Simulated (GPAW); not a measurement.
**Local fields in the sheet polarisability of NaCl (honeycomb monolayer)**

Wanted: the sheet polarisability of NaCl (honeycomb monolayer), with cost.

Program: GPAW 26.7.0. Level of theory: LDA and many-body steps on it, plane waves. Results are calculated unless marked as measured.

Most raw output is cut from this account.

## (1) Starting point

The cell holds 2 atoms: 1 Na and 1 Cl. Cell: a = 4.414 Å, b = 4.414 Å, c = 11.400 Å, α = 90.0°, β = 90.0°, γ = 120.0°. Vacuum lies along c.

As a file:

```xyz
2
Lattice="4.4138 0.0000 0.0000 -2.2069 3.8225 0.0000 0.0000 0.0000 11.4000" Properties=species:S:1:pos:R:3
Na    0.0000    2.5483    5.6981
Cl    2.2069    1.2742    5.7015
```

The structure was relaxed with LDA. The runs that relaxed it are not among those shown.

## (2) Empty states on the mesh, 12×12×1 mesh, 255 bands

This step: GPAW 26.7.0; DFT, LDA, plane waves, PAW.

The sums over transitions need many empty states on a uniform mesh; this step solves for them.

Input file run.py:

```python
import json
import numpy as np
from gpaw.mpi import world
from gpaw import GPAW

calc = GPAW('gs.gpw').fixed_density(kpts={'size': (12, 12, 1), 'gamma': True},
    nbands=297,
    convergence={'bands': 255},
    txt='nscf.txt')
calc.write('full.gpw', mode='all')
res = {}
kpts = calc.get_ibz_k_points()
res['kpts'] = kpts
res['eigenvalues'] = [calc.get_eigenvalues(kpt=k) for k in range(len(kpts))]
res['n_electrons'] = calc.get_number_of_electrons()

if world.rank == 0:
    with open('result.json', 'w') as f:
        json.dump(res, f, default=lambda x: x.tolist())
```

Launch:

```sh
$ mpirun -n 4 gpaw python run.py
```

The job ended after 3.6 min (4 MPI ranks of Arm Neoverse V2, shared host; peak memory 1.4 GiB).

Numbers from this step:

- gap: 5.092 eV
- k of the valence top: 0.3333, 0.3333, 0
- k of the conduction bottom: 0, 0, 0
- least direct gap: 5.263 eV
- k points computed: 19
- lowest point of the top converged band, above the valence top: 71.2075 eV

On this mesh the gap is 5.092 eV.

## (3) RPA response

The response function is computed on a frequency grid, with local fields up to the given cutoff.

This step: linear response, RPA, on LDA, plane waves, PAW.

Input file run.py:

```python
import json
import numpy as np
from gpaw.mpi import world
from gpaw.response.df import DielectricFunction

df = DielectricFunction('full.gpw',
    ecut=50,
    nbands=255,
    eta=0.2,
    frequencies={'type': 'nonlinear', 'domega0': 0.05, 'omega2': 10.0},
    intraband=False,
    truncation='2D',
    txt='df.txt')
res = {'optical': {}, 'eels': []}
for d in 'x':
    y0, y = df.get_polarizability(direction=d, xc='RPA', filename=None)
    res['optical'][d] = [y0.real, y0.imag, y.real, y.imag]
res['w'] = df.get_frequencies()
for q_c in [[0.0833333333, 0, 0], [0.25, 0, 0], [0.5, 0, 0], [0.75, 0, 0], [1.25, 0, 0]]:
    res['eels'].append(df.get_eels_spectrum(q_c=q_c, xc='RPA', filename=None))

if world.rank == 0:
    with open('result.json', 'w') as f:
        json.dump(res, f, default=lambda x: x.tolist())
```

Launch:

```sh
$ mpirun -n 4 gpaw python run.py
```

Wall time 96 s (4 MPI ranks); peak memory 2.8 GiB.

Numbers from this step:

```
static polarisability of the sheet (Å) : 0.2854
the same without local fields          : 0.3910
```

The static value is 0.29.

The Im polarisability of the sheet has structure finer than the step of the table below, so its rows give means over 1 eV, whole bins alone (the curve runs from 0 to 39.8 eV). Peaks (eV: height): xx, no local fields 7.8: 0.961, 9.8: 0.834, 15.6: 0.401; xx, local fields 7.8: 0.614, 9.8: 0.439, 16.4: 0.257.

RPA, broadening 0.2 eV. Table of Im polarisability of the sheet by photon energy; means over each step:

| photon energy (eV) | xx, no local fields (Å) | xx, local fields (Å) |
| --- | --- | --- |
| 1 | 0.00216 | 0.00152 |
| 2 | 0.00489 | 0.00346 |
| 3 | 0.00934 | 0.00673 |
| 4 | 0.0205 | 0.0154 |
| 5 | 0.131 | 0.107 |
| 6 | 0.320 | 0.268 |
| 7 | 0.436 | 0.298 |
| 8 | 0.727 | 0.475 |
| 9 | 0.669 | 0.354 |
| 10 | 0.721 | 0.385 |
| 11 | 0.593 | 0.342 |
| 12 | 0.476 | 0.296 |
| 13 | 0.317 | 0.244 |
| 14 | 0.277 | 0.155 |
| 15 | 0.320 | 0.144 |
| 16 | 0.313 | 0.195 |
| 17 | 0.159 | 0.235 |
| 18 | 0.0942 | 0.213 |
| 19 | 0.0732 | 0.165 |
| 20 | 0.0605 | 0.115 |
| 21 | 0.0579 | 0.108 |
| 22 | 0.0408 | 0.109 |
| 23 | 0.0312 | 0.103 |
| 24 | 0.0247 | 0.106 |
| 25 | 0.0173 | 0.0934 |
| 26 | 0.0161 | 0.0744 |
| 27 | 0.0141 | 0.0671 |
| 28 | 0.0151 | 0.0556 |
| 29 | 0.0175 | 0.0477 |
| 30 | 0.0184 | 0.0394 |
| 31 | 0.0178 | 0.0341 |
| 32 | 0.0155 | 0.0297 |
| 33 | 0.0159 | 0.0278 |
| 34 | 0.0158 | 0.0268 |
| 35 | 0.0159 | 0.0256 |
| 36 | 0.0145 | 0.0180 |
| 37 | 0.0127 | 0.0136 |
| 38 | 0.0124 | 0.0126 |
| 39 | 0.0162 | 0.0141 |

## (4) RPA response, local-field cutoff (12×12×1 mesh, 255 bands, screening to 15 eV, broadening 0.2 eV)

Changes to run.py since step 3:

```diff
@@ -6,3 +6,3 @@
 df = DielectricFunction('full.gpw',
-    ecut=50,
+    ecut=15,
     nbands=255,
@@ -18,3 +18,3 @@
 res['w'] = df.get_frequencies()
-for q_c in [[0.0833333333, 0, 0], [0.25, 0, 0], [0.5, 0, 0], [0.75, 0, 0], [1.25, 0, 0]]:
+for q_c in [[0.5, 0, 0]]:
     res['eels'].append(df.get_eels_spectrum(q_c=q_c, xc='RPA', filename=None))
```

Launch:

```sh
$ mpirun -n 4 gpaw python run.py
```

It took 20 s on 4 MPI ranks; peak memory 1.5 GiB; 79 s of CPU time.

Numbers from this step:

```
static polarisability of the sheet (Å) : 0.2888
the same without local fields          : 0.3910
```

The static value is 0.29.

The Im polarisability of the sheet has structure finer than the step of the table below, so its rows give means over 1 eV, whole bins alone (the curve runs from 0 to 39.8 eV). Peaks (eV: height): xx, no local fields 7.8: 0.961, 9.8: 0.834, 15.6: 0.401; xx, local fields 7.8: 0.582, 9.8: 0.454, 16.4: 0.271.

RPA, broadening 0.2 eV. The Im polarisability of the sheet by photon energy; means over each step:

| photon energy (eV) | xx, no local fields (Å) | xx, local fields (Å) |
| --- | --- | --- |
| 1 | 0.00216 | 0.00151 |
| 2 | 0.00489 | 0.00345 |
| 3 | 0.00934 | 0.00673 |
| 4 | 0.0205 | 0.0155 |
| 5 | 0.131 | 0.111 |
| 6 | 0.320 | 0.265 |
| 7 | 0.436 | 0.284 |
| 8 | 0.727 | 0.449 |
| 9 | 0.669 | 0.353 |
| 10 | 0.721 | 0.396 |
| 11 | 0.593 | 0.353 |
| 12 | 0.476 | 0.304 |
| 13 | 0.317 | 0.248 |
| 14 | 0.277 | 0.160 |
| 15 | 0.320 | 0.155 |
| 16 | 0.313 | 0.217 |
| 17 | 0.159 | 0.254 |
| 18 | 0.0942 | 0.230 |
| 19 | 0.0732 | 0.186 |
| 20 | 0.0605 | 0.129 |
| 21 | 0.0579 | 0.135 |
| 22 | 0.0408 | 0.142 |
| 23 | 0.0312 | 0.130 |
| 24 | 0.0247 | 0.119 |
| 25 | 0.0173 | 0.0924 |
| 26 | 0.0161 | 0.0699 |
| 27 | 0.0141 | 0.0546 |
| 28 | 0.0151 | 0.0452 |
| 29 | 0.0175 | 0.0334 |
| 30 | 0.0184 | 0.0269 |
| 31 | 0.0178 | 0.0237 |
| 32 | 0.0155 | 0.0196 |
| 33 | 0.0159 | 0.0183 |
| 34 | 0.0158 | 0.0181 |
| 35 | 0.0159 | 0.0153 |
| 36 | 0.0145 | 0.0117 |
| 37 | 0.0127 | 0.0106 |
| 38 | 0.0124 | 0.0105 |
| 39 | 0.0162 | 0.0133 |

## (5) RPA response, fewer bands (12×12×1 mesh, 12 bands, screening to 50 eV, broadening 0.2 eV)

Changes to run.py since step 4:

```diff
@@ -6,4 +6,4 @@
 df = DielectricFunction('full.gpw',
-    ecut=15,
-    nbands=255,
+    ecut=50,
+    nbands=12,
     eta=0.2,
@@ -18,3 +18,3 @@
 res['w'] = df.get_frequencies()
-for q_c in [[0.5, 0, 0]]:
+for q_c in []:
     res['eels'].append(df.get_eels_spectrum(q_c=q_c, xc='RPA', filename=None))
```

Launch:

```sh
$ mpirun -n 4 gpaw python run.py
```

It took 4 s on 4 MPI ranks; peak memory 1.9 GiB; 15 s of CPU time.

Numbers from this step:

```
static polarisability of the sheet (Å) : 0.2241
the same without local fields          : 0.2500
```

## (6) RPA response, scissors (12×12×1 mesh, 255 bands, screening to 50 eV, broadening 0.2 eV)

Changes to run.py since step 5:

```diff
@@ -7,3 +7,3 @@
     ecut=50,
-    nbands=12,
+    nbands=255,
     eta=0.2,
@@ -12,2 +12,3 @@
     truncation='2D',
+    eshift=1.5,
     txt='df.txt')
```

Launch:

```sh
$ mpirun -n 4 gpaw python run.py
```

Wall time 13 s (4 MPI ranks); peak memory 2.7 GiB.

This step gave:

- static polarisability of the sheet (Å): 0.2505
- the same without local fields: 0.3369

The static value is 0.25.

## (7) RPA response, more bands than the file holds (12×12×1 mesh, 765 bands, screening to 30 eV, broadening 0.2 eV)

Changes to run.py since step 6:

```diff
@@ -6,4 +6,4 @@
 df = DielectricFunction('full.gpw',
-    ecut=50,
-    nbands=255,
+    ecut=30,
+    nbands=765,
     eta=0.2,
@@ -12,3 +12,2 @@
     truncation='2D',
-    eshift=1.5,
     txt='df.txt')
```

Launch:

```sh
$ mpirun -n 4 gpaw python run.py
```

It took 11 s on 4 MPI ranks; peak memory 0.62 GiB.

The run stopped with an error after 11 s.

The fault put into this input: more bands than the file holds.

## (8) The runs together

Times are wall times on 4 MPI ranks of Arm Neoverse V2, shared host, good to a factor of about two.

The polarisability of a sheet is α = (ε − 1) L / 4π, with L the height of the cell, and does not depend on L.

```csv
run,static polarisability (Å),without local fields,time
RPA response,0.29,0.39,96 s
"RPA response, local-field cutoff (12×12×1 mesh, 255 bands, screening to 15 eV, broadening 0.2 eV)",0.29,0.39,20 s
"RPA response, fewer bands (12×12×1 mesh, 12 bands, screening to 50 eV, broadening 0.2 eV)",0.22,0.25,4 s
"RPA response, scissors (12×12×1 mesh, 255 bands, screening to 50 eV, broadening 0.2 eV)",0.25,0.34,13 s
```

## (9) Summary of results

| Property | Result |
| --- | --- |
| RPA response | static polarisability (Å) 0.29 |
| RPA response, local-field cutoff (12×12×1 mesh, 255 bands, screening to 15 eV, broadening 0.2 eV) | static polarisability (Å) 0.29 |
| RPA response, fewer bands (12×12×1 mesh, 12 bands, screening to 50 eV, broadening 0.2 eV) | static polarisability (Å) 0.22 |
| RPA response, scissors (12×12×1 mesh, 255 bands, screening to 50 eV, broadening 0.2 eV) | static polarisability (Å) 0.25 |

In the optical limit the electronic static polarisability (Å) is 0.29, against 0.39 without local fields. RPA response, local-field cutoff (12×12×1 mesh, 255 bands, screening to 15 eV, broadening 0.2 eV): static polarisability (Å) = 0.29. RPA response, fewer bands (12×12×1 mesh, 12 bands, screening to 50 eV, broadening 0.2 eV): static polarisability (Å) = 0.22. RPA response, scissors (12×12×1 mesh, 255 bands, screening to 50 eV, broadening 0.2 eV): static polarisability (Å) = 0.25. ε(0) converges slowly with a Γ-centred mesh, and this one is not shown settled. Unless a shift is named, the levels are those of the density functional, and only a kernel with a long-range part can bind an exciton.

[Paths, hosts, dates, memory and timing lines, banners, echoed tables and standing remarks are left out of the program output.]

[Logs are printed without paths, hosts, clocks, repeated set-up lines and the standing remarks that a program may print on its own settings, such as how far it seeks lower states.]

[Runs of the session that timed out or met a known fault of the program may be left out.]

[Hosts, paths, dates, database ids (printed as entryN), source tags and the programs' standing remarks are cut or masked in the printed files.]
